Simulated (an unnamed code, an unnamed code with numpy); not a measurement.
# Electron–phonon renormalisation of the gap of LuAs (invented, zincblende type), part 3 of 3

Wanted: the zero-point renormalisation and temperature dependence of the gap of LuAs (invented, zincblende type). The cell was relaxed beforehand at this level; its volume lies 34.6 % under that of the starting entry.

unnamed code; DFT LDA, scalar-relativistic, plane waves, PAW.

So far, gap on the ground-state mesh (eV): step 2 (tight relaxation) 1.47; step 3 (curvature at the band edges) 1.47. Also highest frequency on the path or at a solved wavevector (cm⁻¹): step 5 (phonons, k-mesh 8×8×8, q mesh 2×2×2) 228.

## (7) Displaced supercell, sign 1

All modes are displaced at once by their r.m.s. amplitudes at 0 K with random signs.

File input.yaml:

```yaml
crystal:
  lattice:
    - [0.0, 6.1943827942, 6.1943827942]
    - [6.1943827942, 0.0, 6.1943827942]
    - [6.1943827942, 6.1943827942, 0.0]
  atoms:
    - { symbol: Lu, position: [-0.0086242263, -0.0055871476, 0.0053776946] }
    - { symbol: Lu, position: [0.5065946676, 0.0038667296, -0.0029179836] }
    - { symbol: Lu, position: [-0.0003002162, 0.5033192002, 0.0006086076] }
    - { symbol: Lu, position: [0.5030046179, 0.5076598857, 0.0009072064] }
    - { symbol: Lu, position: [0.0073091354, -0.0076077053, 0.4897084947] }
    - { symbol: Lu, position: [0.5023984179, -0.003864239, 0.4993499625] }
    - { symbol: Lu, position: [-0.0027336681, 0.4985507946, 0.5030251079] }
    - { symbol: Lu, position: [0.4994244329, 0.4981149094, 0.5054544863] }
    - { symbol: As, position: [0.3757425776, 0.3680466856, 0.3774295084] }
    - { symbol: As, position: [0.8704300857, 0.382546098, 0.3732938992] }
    - { symbol: As, position: [0.3858896221, 0.8720050601, 0.3752419401] }
    - { symbol: As, position: [0.8751255089, 0.8684461355, 0.3717660927] }
    - { symbol: As, position: [0.3720447104, 0.3813999102, 0.8724723229] }
    - { symbol: As, position: [0.8696886285, 0.3760432926, 0.8842018561] }
    - { symbol: As, position: [0.3637790725, 0.8835852741, 0.8788502401] }
    - { symbol: As, position: [0.8707816247, 0.8808829592, 0.8632094394] }
kpoints:
  mp_grid: { grid: [3, 3, 3] }
hamiltonian:
  xc: lda
scf:
  occupations: { method: gaussian, width: 0.01 }
  n_extra_bands: 8
output:
  stress: true
  eigenvalues: true
  eigenstates: { kpoints: [[0.0, 0.0, 0.0], [0.0, 0.0, 0.0]] }
```

On the command line:

```bash
> dft run input.yaml --threads 16 --pin off --max-ram 61440MiB --backend cuda --events-out ev --progress --plain --runs-dir out --max-vram 78GiB
```

Numbers of over 12 decimals in the logs are rounded to 6 here.

The program printed:

```text
[...]
Crystal: 16 atoms, lattice volume = 475.362 Å³
Basis set: ecut = 420 eV, 9377 PW (Γ)
Bands: 168, of which v1, the nominal top of the filled ones, is band 160 counted from 1 (159 counted from 0)
Symmetry: 1 space group operations
[...]
k-points: 14 of 27 (time reversal used)
[...]
SCF iter   1: F=—  HF=-154146.809130 eV  |F-HF|=—  |Δ(HF+E_count)|=         —  Δρ=3.97e-3  dr2=3.93e-2  ethr=1.77e-3  ⟨swp⟩=5.6  Hψ=10289  notcnv=0
[...]
SCF iter   6: F=—  HF=-154146.790830 eV  |F-HF|=—  |Δ(HF+E_count)|=   1.38e-4  Δρ=3.77e-5  dr2=1.17e-5  ethr=2.48e-8  ⟨swp⟩=2.0  Hψ=4467  notcnv=0  defer=30
[...]
SCF iter   8: F=—  HF=-154146.790830 eV  |F-HF|=—  |Δ(HF+E_count)|=   4.41e-6  Δρ=1.44e-5  dr2=1.41e-6  ethr=1.96e-9  ⟨swp⟩=3.0  Hψ=5826  notcnv=0  defer=30
[...]
SCF iter  10: F=-154146.790830 eV  HF=-154146.790830 eV  |F-HF|=8.41e-9  |Δ(HF+E_count)|=   1.09e-8  Δρ=1.76e-6  dr2=1.40e-8  ethr=3.13e-11  ⟨swp⟩=11.6  Hψ=16040  notcnv=0
SCF 1 converged in 10 iterations: F = -154146.790830 eV  dr2 = 1.40e-8
[...]
SCF converged after 10 iterations
Free energy (F): -154146.790830 eV
[...]
Internal energy: -154146.790830 eV  (E = F + TS)
E sigma→0 (E₀):  -154146.790830 eV
Fermi energy:    8.940866 eV
[...]
```

Wall time 3 s (1 × NVIDIA GB200 with 16 threads of Arm Neoverse V2, shared host); peak memory 1.4 GiB.

Numbers from this step:

- free energy: -154146.7908 eV
- pressure: 0.07501 GPa
- energy per atom: -9634.1744 eV

From the run's Fermi level; bands 1 to 160 are filled. Levels at the listed points:

```tsv
k1	k2	k3	band 158 (eV)	band 159 (eV)	band 160 (eV)	band 161 (eV)	band 162 (eV)	band 163 (eV)
0	0	0	-0.7264	-0.7032	-0.689	0.689	0.7278	0.7579
0	0	0	-0.7264	-0.7032	-0.689	0.689	0.7278	0.7579
```

The run ends at a pressure of 0.08 GPa.

## (8) Displaced supercell, sign -1

The mirror configuration, which cancels the odd orders.

File input.yaml:

```yaml
crystal:
  lattice:
    - [0.0, 6.1943827942, 6.1943827942]
    - [6.1943827942, 0.0, 6.1943827942]
    - [6.1943827942, 6.1943827942, 0.0]
  atoms:
    - { symbol: Lu, position: [0.0086242263, 0.0055871476, -0.0053776946] }
    - { symbol: Lu, position: [0.4934053324, -0.0038667296, 0.0029179836] }
    - { symbol: Lu, position: [0.0003002162, 0.4966807998, -0.0006086076] }
    - { symbol: Lu, position: [0.4969953821, 0.4923401143, -0.0009072064] }
    - { symbol: Lu, position: [-0.0073091354, 0.0076077053, 0.5102915053] }
    - { symbol: Lu, position: [0.4976015821, 0.003864239, 0.5006500375] }
    - { symbol: Lu, position: [0.0027336681, 0.5014492054, 0.4969748921] }
    - { symbol: Lu, position: [0.5005755671, 0.5018850906, 0.4945455137] }
    - { symbol: As, position: [0.3742574224, 0.3819533144, 0.3725704916] }
    - { symbol: As, position: [0.8795699143, 0.367453902, 0.3767061008] }
    - { symbol: As, position: [0.3641103779, 0.8779949399, 0.3747580599] }
    - { symbol: As, position: [0.8748744911, 0.8815538645, 0.3782339073] }
    - { symbol: As, position: [0.3779552896, 0.3686000898, 0.8775276771] }
    - { symbol: As, position: [0.8803113715, 0.3739567074, 0.8657981439] }
    - { symbol: As, position: [0.3862209275, 0.8664147259, 0.8711497599] }
    - { symbol: As, position: [0.8792183753, 0.8691170408, 0.8867905606] }
kpoints:
  mp_grid: { grid: [3, 3, 3] }
hamiltonian:
  xc: lda
scf:
  occupations: { method: gaussian, width: 0.01 }
  n_extra_bands: 8
output:
  stress: true
  eigenvalues: true
  eigenstates: { kpoints: [[0.0, 0.0, 0.0], [0.0, 0.0, 0.0]] }
```

The program printed:

```text
[...]
Crystal: 16 atoms, lattice volume = 475.362 Å³
Basis set: ecut = 420 eV, 9377 PW (Γ)
Bands: 168, of which v1, the nominal top of the filled ones, is band 160 counted from 1 (159 counted from 0)
Symmetry: 1 space group operations
[...]
k-points: 14 of 27 (time reversal used)
[...]
SCF 1 converged in 10 iterations: F = -154146.788349 eV  dr2 = 1.76e-8
[...]
SCF converged after 10 iterations
Free energy (F): -154146.788349 eV
[...]
Internal energy: -154146.788349 eV  (E = F + TS)
E sigma→0 (E₀):  -154146.788349 eV
Fermi energy:    8.948799 eV
[...]
```

Run time: 2.3 s. Hardware: 1 × NVIDIA GB200 with 16 threads; peak memory 1.4 GiB.

This step gave:

| Property | Result |
| --- | --- |
| free energy | -154146.7883 eV |
| pressure | 0.07545 GPa |
| energy per atom | -9634.1743 eV |

The run ends at a pressure of 0.08 GPa.

## (9) The gap's renormalisation, supercell 2×2×2, supercell k mesh 3×3×3

Each thermal configuration displaces all atoms of the supercell along all modes at once, with r.m.s. amplitudes and random signs, and is paired with its mirror image. A pair's edges are averaged and taken against the cell at rest. The pairs give the spread. Only the first pair of displaced runs is shown.

This step: DFT LDA, scalar-relativistic, plane waves, PAW (unnamed code with numpy post-processing).

This step gave:

* gap at rest: 1.466 eV
* modes left out: 0
* atoms: 16
* zero point renormalisation: -7.1 meV
* Fröhlich term left out: -51.9 meV at 0 K: isotropic Froehlich term of the waves longer than the supercell, not in the shifts above

Fixed cell; edges from the mean electrostatic potential; means over the degenerate sets; no Froehlich term for waves longer than the supercell; rows above 0 K are left out, by a rule for cells under 30 atoms. Renormalisation, by row:

```tsv
T (K)	pairs of lines	gap shift (meV)	standard error (meV)	valence edge (meV)	conduction edge (meV)	potential energy (meV/atom)	harmonic value (meV/atom)	pressure change (GPa)
0	6	-7.1	1.4	9.1	2.1	11.46	11.46	0.07
```

## (10) Phonons, k-mesh 9×9×9, q mesh 3×3×3

This step: DFT LDA, scalar-relativistic, plane waves, PAW (unnamed code).

System of this step: LuAs (invented, zincblende type). Symmetry: F-43m, No. 216, cubic system. The conventional cell has a = 6.194 Å, b = 6.194 Å, c = 6.194 Å, α = 90.00°, β = 90.00°, γ = 90.00°. Lu has 4 As at 2.68 Å nearest. Nearest to As lie 4 Lu at 2.68 Å. Farther neighbours are not listed.

File input.yaml:

```yaml
crystal:
  lattice:
    - [0.0, 3.0971913971, 3.0971913971]
    - [3.0971913971, 0.0, 3.0971913971]
    - [3.0971913971, 3.0971913971, 0.0]
  atoms:
    - { symbol: Lu, position: [0.0, 0.0, 0.0] }
    - { symbol: As, position: [0.75, 0.75, 0.75] }
kpoints:
  mp_grid: { grid: [9, 9, 9] }
hamiltonian:
  xc: lda
scf:
  occupations: { method: fixed }
output:
  eigenvalues: true
phonons:
  method: dfpt
  qmesh: [3, 3, 3]
  temperatures: { t_max: 1000, t_step: 50 }
  qpath:
    path:
      - [[0.0, 0.0, 0.0], [0.5, 0.0, 0.5], [0.5, 0.25, 0.75], [0.375, 0.375, 0.75], [0.0, 0.0, 0.0], [0.5, 0.5, 0.5], [0.625, 0.25, 0.625], [0.5, 0.25, 0.75], [0.5, 0.5, 0.5], [0.375, 0.375, 0.75]]
      - [[0.625, 0.25, 0.625], [0.5, 0.0, 0.5]]
    npoints: 10
```

The program printed:

```text
[...]
Crystal: 2 atoms, lattice volume = 59.420 Å³
Basis set: ecut = 420 eV, 1211 PW (Γ), exchange–correlation on 60×60×60 points (8 copies of the dense FFT grid, shifted against one another)
Bands: 24, of which v1, the nominal top of the filled ones, is band 20 counted from 1 (19 counted from 0)
Symmetry: 24 space group operations
k-points: 35 of 729 (time reversal used)
[...]
229.70      1             3.0658
--- Phonons (arbitrary-q DFPT): 4 irreducible q on the 3×3×3 mesh ---
[...]
interpolated dispersion: 103 rows × 6 modes
[...]
zero-point energy: 0.047113 eV/cell   skipped modes (ω ≤ 0): 16, of them read as no rigid motion or as one in doubt: 13 (2.606e-2 modes/cell left out, lowest -4.21 cm⁻¹)   left out of the sums: 4.43e-3 of the cell's modes: C_V's classical limit lies that fraction below 3 k_B per atom; for a crystal, a wire or a layer, F and S can be off by more, and a phonons.interpolated_qmesh denser along its periods is the remedy for the sampling
[key lines of the parts left out:]
SCF converged after 9 iterations
```

Elapsed: 11 s, on 1 × NVIDIA GB200 with 16 threads; peak memory 2 GiB.

Numbers from this step:

| Property | Result |
| --- | --- |
| free energy | -19268.3717 eV |
| energy per atom | -9634.1859 eV |
| VBM k | 0, 0.4444, -0.4444 |
| CBM k | 0, 0.4444, 0.4444 |
| lowest frequency on the path | -4.482 cm⁻¹ |
| zero point energy | 0.04711 eV/cell |
| share of imaginary modes | 0.0024 |
| highest frequency on the path or at a solved wavevector | 228.6 cm⁻¹ |
| edges of the widest gap between branches, on path and mesh | 131.4, 180.1 cm⁻¹, widest gap in the spectrum |
| gap on the ground-state mesh | 1.523 eV |
| direct gap on the ground-state mesh | 1.530 eV |

## (11) The crystal at rest, 54 atoms

System of this step: LuAs (invented, zincblende type). The cell holds 54 atoms: 27 Lu and 27 As. Cell: a = 13.140 Å, b = 13.140 Å, c = 13.140 Å, α = 60.0°, β = 60.0°, γ = 60.0°. It derives from LuAs, repeated 3×3×3.

File input.yaml:

```yaml
crystal:
  lattice:
    - [0.0, 9.2915741913, 9.2915741913]
    - [9.2915741913, 0.0, 9.2915741913]
    - [9.2915741913, 9.2915741913, 0.0]
  atoms:
    - { symbol: Lu, position: [0.0, 0.0, 0.0] }
    - { symbol: Lu, position: [0.3333333333, 0.0, 0.0] }
    - { symbol: Lu, position: [0.6666666667, 0.0, 0.0] }
    - { symbol: Lu, position: [0.0, 0.3333333333, 0.0] }
    - { symbol: Lu, position: [0.3333333333, 0.3333333333, 0.0] }
    - { symbol: Lu, position: [0.6666666667, 0.3333333333, 0.0] }
    - { symbol: Lu, position: [0.0, 0.6666666667, 0.0] }
    - { symbol: Lu, position: [0.3333333333, 0.6666666667, 0.0] }
    - { symbol: Lu, position: [0.6666666667, 0.6666666667, 0.0] }
    - { symbol: Lu, position: [0.0, 0.0, 0.3333333333] }
    - { symbol: Lu, position: [0.3333333333, 0.0, 0.3333333333] }
    - { symbol: Lu, position: [0.6666666667, 0.0, 0.3333333333] }
    - { symbol: Lu, position: [0.0, 0.3333333333, 0.3333333333] }
    - { symbol: Lu, position: [0.3333333333, 0.3333333333, 0.3333333333] }
    - { symbol: Lu, position: [0.6666666667, 0.3333333333, 0.3333333333] }
    - { symbol: Lu, position: [0.0, 0.6666666667, 0.3333333333] }
    - { symbol: Lu, position: [0.3333333333, 0.6666666667, 0.3333333333] }
    - { symbol: Lu, position: [0.6666666667, 0.6666666667, 0.3333333333] }
    - { symbol: Lu, position: [0.0, 0.0, 0.6666666667] }
    - { symbol: Lu, position: [0.3333333333, 0.0, 0.6666666667] }
    - { symbol: Lu, position: [0.6666666667, 0.0, 0.6666666667] }
    - { symbol: Lu, position: [0.0, 0.3333333333, 0.6666666667] }
    - { symbol: Lu, position: [0.3333333333, 0.3333333333, 0.6666666667] }
    - { symbol: Lu, position: [0.6666666667, 0.3333333333, 0.6666666667] }
    - { symbol: Lu, position: [0.0, 0.6666666667, 0.6666666667] }
    - { symbol: Lu, position: [0.3333333333, 0.6666666667, 0.6666666667] }
    - { symbol: Lu, position: [0.6666666667, 0.6666666667, 0.6666666667] }
    - { symbol: As, position: [0.25, 0.25, 0.25] }
    - { symbol: As, position: [0.5833333333, 0.25, 0.25] }
    - { symbol: As, position: [0.9166666667, 0.25, 0.25] }
    - { symbol: As, position: [0.25, 0.5833333333, 0.25] }
    - { symbol: As, position: [0.5833333333, 0.5833333333, 0.25] }
    - { symbol: As, position: [0.9166666667, 0.5833333333, 0.25] }
    - { symbol: As, position: [0.25, 0.9166666667, 0.25] }
    - { symbol: As, position: [0.5833333333, 0.9166666667, 0.25] }
    - { symbol: As, position: [0.9166666667, 0.9166666667, 0.25] }
    - { symbol: As, position: [0.25, 0.25, 0.5833333333] }
    - { symbol: As, position: [0.5833333333, 0.25, 0.5833333333] }
    - { symbol: As, position: [0.9166666667, 0.25, 0.5833333333] }
    - { symbol: As, position: [0.25, 0.5833333333, 0.5833333333] }
    - { symbol: As, position: [0.5833333333, 0.5833333333, 0.5833333333] }
    - { symbol: As, position: [0.9166666667, 0.5833333333, 0.5833333333] }
    - { symbol: As, position: [0.25, 0.9166666667, 0.5833333333] }
    - { symbol: As, position: [0.5833333333, 0.9166666667, 0.5833333333] }
    - { symbol: As, position: [0.9166666667, 0.9166666667, 0.5833333333] }
    - { symbol: As, position: [0.25, 0.25, 0.9166666667] }
    - { symbol: As, position: [0.5833333333, 0.25, 0.9166666667] }
    - { symbol: As, position: [0.9166666667, 0.25, 0.9166666667] }
    - { symbol: As, position: [0.25, 0.5833333333, 0.9166666667] }
    - { symbol: As, position: [0.5833333333, 0.5833333333, 0.9166666667] }
    - { symbol: As, position: [0.9166666667, 0.5833333333, 0.9166666667] }
    - { symbol: As, position: [0.25, 0.9166666667, 0.9166666667] }
    - { symbol: As, position: [0.5833333333, 0.9166666667, 0.9166666667] }
    - { symbol: As, position: [0.9166666667, 0.9166666667, 0.9166666667] }
kpoints:
  mp_grid: { grid: [2, 2, 2] }
hamiltonian:
  xc: lda
scf:
  occupations: { method: gaussian, width: 0.01 }
  n_extra_bands: 13
output:
  stress: true
  eigenvalues: true
  eigenstates:
    kpoints:
      - [0.0, 0.5, 0.5]
      - [0.5, 0.0, 0.5]
      - [0.5, 0.5, 0.0]
      - [0.0, 0.5, 0.5]
      - [0.5, 0.0, 0.5]
      - [0.5, 0.5, 0.0]
```

The program printed:

```text
[...]
Crystal: 54 atoms, lattice volume = 1604.345 Å³
Basis set: ecut = 420 eV, 31283 PW (Γ)
Bands: 553, of which v1, the nominal top of the filled ones, is band 540 counted from 1 (539 counted from 0)
Symmetry: 648 space group operations
[...]
k-points: 3 of 8
[...]
SCF 1 converged in 10 iterations: F = -520246.034020 eV  dr2 = 3.09e-9
[...]
SCF converged after 10 iterations
Free energy (F): -520246.034020 eV
[...]
Internal energy: -520246.034020 eV  (E = F + TS)
E sigma→0 (E₀):  -520246.034020 eV
Fermi energy:    8.930101 eV
[...]
```

Wall time 5.2 s (1 × NVIDIA GB200 with 16 threads); peak memory 1.5 GiB.

Numbers from this step:

| Quantity | Value |
| --- | --- |
| free energy | -520246.0340 eV |
| pressure | -0.001771 GPa |
| energy per atom | -9634.1858 eV |

The run ends at a pressure of 0.00 GPa.

## (12) The gap's renormalisation, supercell 3×3×3, supercell k mesh 2×2×2

This step: DFT LDA, scalar-relativistic, plane waves, PAW (unnamed code with numpy post-processing).

This step gave:

- atoms: 54
- zero point renormalisation: -19.5 meV
- Fröhlich term left out: -47.7 meV at 0 K: isotropic Froehlich term of the waves longer than the supercell, not in the shifts above

## (13) Summary of results

| Property | Result |
| --- | --- |
| gap shift at 0 K, 2×2×2 cells (16 atoms) | -7 meV ± 1 |
| gap shift at 0 K, 3×3×3 cells (54 atoms) | -20 meV ± 1 |
| gap shift at 300 K, 3×3×3 cells (54 atoms) | -112 meV ± 3 |
| gap shift at 600 K, 3×3×3 cells (54 atoms) | -240 meV ± 6 |

Zero-point motion shifts the gap of LuAs (invented, zincblende type) by about -20 meV in a supercell of 54 atoms. From 0 to 600 K the vibrations narrow the gap by 220 meV at fixed cell. The zero-point shift moves from -7 to -20 meV between the smallest and the largest supercell, so size matters more than the noise. The crystal is polar: long-wave LO modes that the supercell lacks would add about -48 meV at 0 K by a Fröhlich model. The method is adiabatic and samples the harmonic distribution with a few configurations. Spin–orbit coupling is left out, which can shift and split bands of the heavier elements. The structure was built on a prototype and is not known to exist; its stability against other structures was not tested.

[Launcher and loader lines and one remark on files are left out of these logs.]

[Logs are printed without paths, hosts, clocks, repeated set-up lines and the standing remarks that a program may print on its own settings, such as how far it seeks lower states.]

[Hosts, paths, dates, database ids (printed as entryN), source tags and the programs' standing remarks are cut or masked in the printed files.]
